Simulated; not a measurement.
# Gap series from Li(110) / 3.5 Å vacuum / Li(110), part 2 of 2

Wanted: the decay constant and apparent barrier from a series of gaps about Li(110) / 3.5 Å vacuum / Li(110).

unnamed code; plane-wave DFT, PBEsol, PAW files; density and current solved under bias between two reservoirs (Landauer), atoms on ideal sites.

So far, I/V at the lowest positive bias, per cell (G₀): step 2 (the sweep at 3.5 Å) 0.635; step 3 (another cell, gap width 4.5 A, plane to plane) 0.340.

### 4. Gap of 5.5 Å, plane to plane

The gap changes to 5.5 Å.

.

The cell differs from the one that the last finished run ended in (c 63.175 → 64.175 Å).

Contents of input.yaml:

```yaml
crystal:
  lattice:
    - [1.755, -2.481944802, 0.0]
    - [1.755, 2.481944802, 0.0]
    - [0.0, 0.0, 64.1750064354]
  atoms:
    - { symbol: Li, position: [0.0, 0.0, 0.1090767323] }
    - { symbol: Li, position: [0.5, 0.5, 0.147751365] }
    - { symbol: Li, position: [0.0, 0.0, 0.1864259977] }
    - { symbol: Li, position: [0.5, 0.5, 0.2251006304] }
    - { symbol: Li, position: [0.0, 0.0, 0.2637752631] }
    - { symbol: Li, position: [0.5, 0.5, 0.3024498958] }
    - { symbol: Li, position: [0.0, 0.0, 0.3411245285] }
    - { symbol: Li, position: [0.5, 0.5, 0.3797991612] }
    - { symbol: Li, position: [0.0, 0.0, 0.4184737939] }
    - { symbol: Li, position: [0.5, 0.5, 0.4571484266] }
    - { symbol: Li, position: [0.5, 0.5, 0.5428515734] }
    - { symbol: Li, position: [0.0, 0.0, 0.5815262061] }
    - { symbol: Li, position: [0.5, 0.5, 0.6202008388] }
    - { symbol: Li, position: [0.0, 0.0, 0.6588754715] }
    - { symbol: Li, position: [0.5, 0.5, 0.6975501042] }
    - { symbol: Li, position: [0.0, 0.0, 0.7362247369] }
    - { symbol: Li, position: [0.5, 0.5, 0.7748993696] }
    - { symbol: Li, position: [0.0, 0.0, 0.8135740023] }
    - { symbol: Li, position: [0.5, 0.5, 0.852248635] }
    - { symbol: Li, position: [0.0, 0.0, 0.8909232677] }
kpoints:
  mp_grid: { grid: [7, 7, 1] }
hamiltonian:
  xc: pbesol
scf:
  occupations: { method: fermi_dirac, width: 0.1 }
  max_iter: 80
output:
  current_voltage:
    leads: [[4, 6], [14, 16]]
    bias: [0.25, 0.5, 1.0]
    kmesh: [14, 14]
    de: 0.036
    electrode_ends: [9, 10]
  write_potential: true
  write_density: true
  volumetric_format: npy
```

On the command line:

```bash
$ dft run input.yaml --threads 8 --pin off --max-ram 14336MiB --backend cpu --events-out ev --progress --plain --runs-dir out
```

Numbers of over 12 decimals in the logs are rounded to 6 here.

Output:

```text
[...]
Crystal: 20 atoms, lattice volume = 559.069 Å³
Basis set: ecut = 420 eV, 10831 PW (Γ)
Bands: 50, of which v1, the nominal top of the filled ones, is band 30 counted from 1 (29 counted from 0)
Symmetry: 8 space group operations
[...]
k-points: 16 of 49
[...]
k-point 15: bands = [... 26 lower, 0.4051, 0.4151, 0.8122, 0.8281, 1.3046, 1.3290, 1.8817, 1.9191, ... 16 higher]
--- Current–voltage curve ---
[...]
electrodes : end at 29.34 and 34.84 Å
  density    : 90 bands, filled at a thermal energy of 1.000e-1 eV; current at 300 K
[...]
+1     9.3093e-6           9.0610e-6            9.3095e-6      7.2161e-10     +0.893           8.58e-3           42.9   6
  At 0 V the conductance is 1.3496e-5 S, 1.5492e14 S/m².
[key lines of the parts left out:]
SCF converged after 7 iterations
Free energy (F): -4059.058584 eV
Fermi energy:    -0.020262 eV
```

Run time: 2.9 min. Hardware: 8 threads of Arm Neoverse V2, shared host; peak memory 2.9 GiB; 19 min of CPU time.

Numbers from this step:

```
free energy                               : -4059.0586 eV
energy at zero smearing                   : -4058.8964 eV
Fermi energy                              : -0.02026 eV
conductance at 0 V                        : 1.55e14 S/m²
conductance at 0 V per cell               : 0.1742 G₀
current at 0.25 V                         : 3.34e-6 A
voltage drop at 0.25 V                    : 0.2141 V
current at 0.5 V                          : 6.26e-6 A
voltage drop at 0.5 V                     : 0.4320 V
current at 1 V                            : 9.31e-6 A
voltage drop at 1 V                       : 0.8927 V
I/V at the lowest positive bias, per cell : 0.1726 G₀
```

Cell area 8.712 Å². Current through one cell, I against bias:

| bias (V) | current through one cell, I (μA) |
| --- | --- |
| 0.000 | 0 |
| 0.250 | 3.34 |
| 0.500 | 6.26 |
| 1.000 | 9.31 |

I/V at 0.25 V is 0.1726 G0 per cell, against 0.3404 at 4.5 Å.

### 5. The sweep at 6.5 Å, gap width 6.5 A, plane to plane

The gap changes to 6.5 Å.

 

The cell differs from the one that the last finished run ended in (c 64.175 → 65.175 Å).

input.yaml, the sections that differ from step 4:

```yaml
crystal:
  lattice:
    - [1.755, -2.481944802, 0.0]
    - [1.755, 2.481944802, 0.0]
    - [0.0, 0.0, 65.1750064354]
  atoms:
    - { symbol: Li, position: [0.0, 0.0, 0.1074031348] }
    - { symbol: Li, position: [0.5, 0.5, 0.1454843708] }
    - { symbol: Li, position: [0.0, 0.0, 0.1835656068] }
    - { symbol: Li, position: [0.5, 0.5, 0.2216468428] }
    - { symbol: Li, position: [0.0, 0.0, 0.2597280788] }
    - { symbol: Li, position: [0.5, 0.5, 0.2978093148] }
    - { symbol: Li, position: [0.0, 0.0, 0.3358905508] }
    - { symbol: Li, position: [0.5, 0.5, 0.3739717868] }
    - { symbol: Li, position: [0.0, 0.0, 0.4120530228] }
    - { symbol: Li, position: [0.5, 0.5, 0.4501342589] }
    - { symbol: Li, position: [0.5, 0.5, 0.5498657411] }
    - { symbol: Li, position: [0.0, 0.0, 0.5879469772] }
    - { symbol: Li, position: [0.5, 0.5, 0.6260282132] }
    - { symbol: Li, position: [0.0, 0.0, 0.6641094492] }
    - { symbol: Li, position: [0.5, 0.5, 0.7021906852] }
    - { symbol: Li, position: [0.0, 0.0, 0.7402719212] }
    - { symbol: Li, position: [0.5, 0.5, 0.7783531572] }
    - { symbol: Li, position: [0.0, 0.0, 0.8164343932] }
    - { symbol: Li, position: [0.5, 0.5, 0.8545156292] }
    - { symbol: Li, position: [0.0, 0.0, 0.8925968652] }
# kpoints, hamiltonian, scf, output: as in step 4
```

Output:

```text
[...]
Crystal: 20 atoms, lattice volume = 567.780 Å³
Basis set: ecut = 420 eV, 10981 PW (Γ)
Bands: 50, of which v1, the nominal top of the filled ones, is band 30 counted from 1 (29 counted from 0)
Symmetry: 8 space group operations
[...]
k-points: 16 of 49
[...]
k-point 2: bands = [... 26 lower, -1.8175, -1.8131, -1.4600, -1.4526, -1.0263, -1.0137, -0.5135, -0.4917, ... 16 higher]
  k-point 15: bands = [... 26 lower, 0.3625, 0.3656, 0.7715, 0.7766, 1.2663, 1.2746, 1.8471, 1.8608, ... 16 higher]
--- Current–voltage curve ---
[...]
electrodes : end at 29.34 and 35.84 Å
  density    : 90 bands, filled at a thermal energy of 1.000e-1 eV; current at 300 K
[...]
At 0 V the conductance is 5.3987e-6 S, 6.1971e13 S/m².
[key lines of the parts left out:]
SCF converged after 6 iterations
Free energy (F): -4059.017691 eV
Fermi energy:    -0.063976 eV
```

It took 3.1 min on 8 threads; peak memory 2.9 GiB; 20 min of CPU time.

Numbers from this step:

```yaml
free_energy: -4059.0177 eV
energy_at_zero_smearing: -4058.8544 eV
fermi_energy: -0.06398 eV
conductance_at_0_v: 6.20e13 S/m²
conductance_at_0_v_per_cell: 0.06968 G₀
current_at_0p25_v: 1.36e-6 A
voltage_drop_at_0p25_v: 0.2342 V
current_at_0p5_v: 2.43e-6 A
voltage_drop_at_0p5_v: 0.4669 V
current_at_1_v: 2.63e-6 A
voltage_drop_at_1_v: 0.9468 V
i_v_at_the_lowest_positive_bias_per_cell: 0.07035 G₀
```

Cell area 8.712 Å². Current through one cell, I against bias:

```csv
bias (V),"current through one cell, I (μA)"
0.000,0
0.250,1.36
0.500,2.43
1.000,2.63
```

I/V at 0.25 V is 0.07035 G0 per cell, against 0.1726 at 5.5 Å.

By hand for the two widest gaps: β = ln(0.173/0.0703) / (6.5 − 5.5) Å = 0.897 Å⁻¹, and ħ²β²/8m = 0.9525 eV Å² × β² = 0.767 eV.

### 6. All levels side by side

Times are for 8 threads of Arm Neoverse V2, shared host. Results by setting:

```
no.  gap width (A, plane to plane)  I/V at the lowest positive bias, per cell (G₀)  current at 0.25 V (A)  current at 0.5 V (A)     time  memory (GiB)
  1                            3.5                                          0.6345                1.23e-5               2.41e-5  2.7 min           2.9
  2                            4.5                                          0.3404                6.59e-6               1.28e-5  2.8 min           2.8
  3                            5.5                                          0.1726                3.34e-6               6.26e-6  2.9 min           2.9
  4                            6.5                                         0.07035                1.36e-6               2.43e-6  3.1 min           2.9
```

The runs together. Transmission per spin at 0 V, zone mean against energy, zero at the Fermi level:

```
energy (eV)    3.5    4.5    5.5     6.5
     -0.288  0.559  0.291  0.123  0.0353
     -0.252  0.571  0.299  0.130  0.0383
     -0.216  0.584  0.306  0.136  0.0417
     -0.180  0.595  0.313  0.143  0.0454
     -0.144  0.601  0.317  0.149  0.0494
     -0.108  0.612  0.326  0.155  0.0539
     -0.072  0.621  0.333  0.162  0.0587
     -0.036  0.621  0.335  0.168  0.0638
      0.000  0.650  0.344  0.175  0.0694
      0.036  0.656  0.350  0.181  0.0753
      0.072  0.659  0.353  0.186  0.0815
      0.108  0.666  0.360  0.191  0.0879
      0.144  0.672  0.366  0.196  0.0942
      0.180  0.677  0.371  0.199   0.100
      0.216  0.677  0.373  0.202   0.105
      0.252  0.679  0.374  0.203   0.108
      0.288  0.678  0.373  0.204   0.109
```

### 7. Outcome

```yaml
i_v_at_0p25_v_gap_3p5_a: 0.6345 G0 per cell
i_v_at_0p25_v_gap_4p5_a: 0.3404 G0 per cell
i_v_at_0p25_v_gap_5p5_a: 0.1726 G0 per cell
i_v_at_0p25_v_gap_6p5_a: 0.07035 G0 per cell
decay_constant_beta_over_all_gaps: 0.728 Å⁻¹
decay_constant_beta_between_the_two_widest_gaps: 0.897 Å⁻¹
apparent_barrier_2beta_2_8m_from_the_widest_gaps: 0.767 eV
```

Between the two widest gaps the current (at 0.25 V) falls by a factor of 2.5 per ångström (β = 0.90 Å⁻¹), an apparent barrier of 0.77 eV. The gaps are counted from plane to plane of nuclei. Over all gaps β is 0.73 Å⁻¹, lower, since the current saturates towards contact (0.63 G0 per cell at 3.5 Å). An apparent barrier under the work function is expected while the two surface potentials overlap. At 1 V the share of the bias that falls between the cuts in the two leads rises from 42 % at 3.5 Å to 94.7 % at 6.5 Å. On every other k-point the current at 6.5 Å differs by up to 4.2 % (at 1 V), a sign, though no proof, that the mesh serves.

[Logs are printed without paths, hosts, clocks, repeated set-up lines and the standing remarks that a program may print on its own settings, such as how far it seeks lower states.]

[Hosts, paths, dates, database ids (printed as entryN), source tags and the programs' standing remarks are cut or masked in the printed files.]
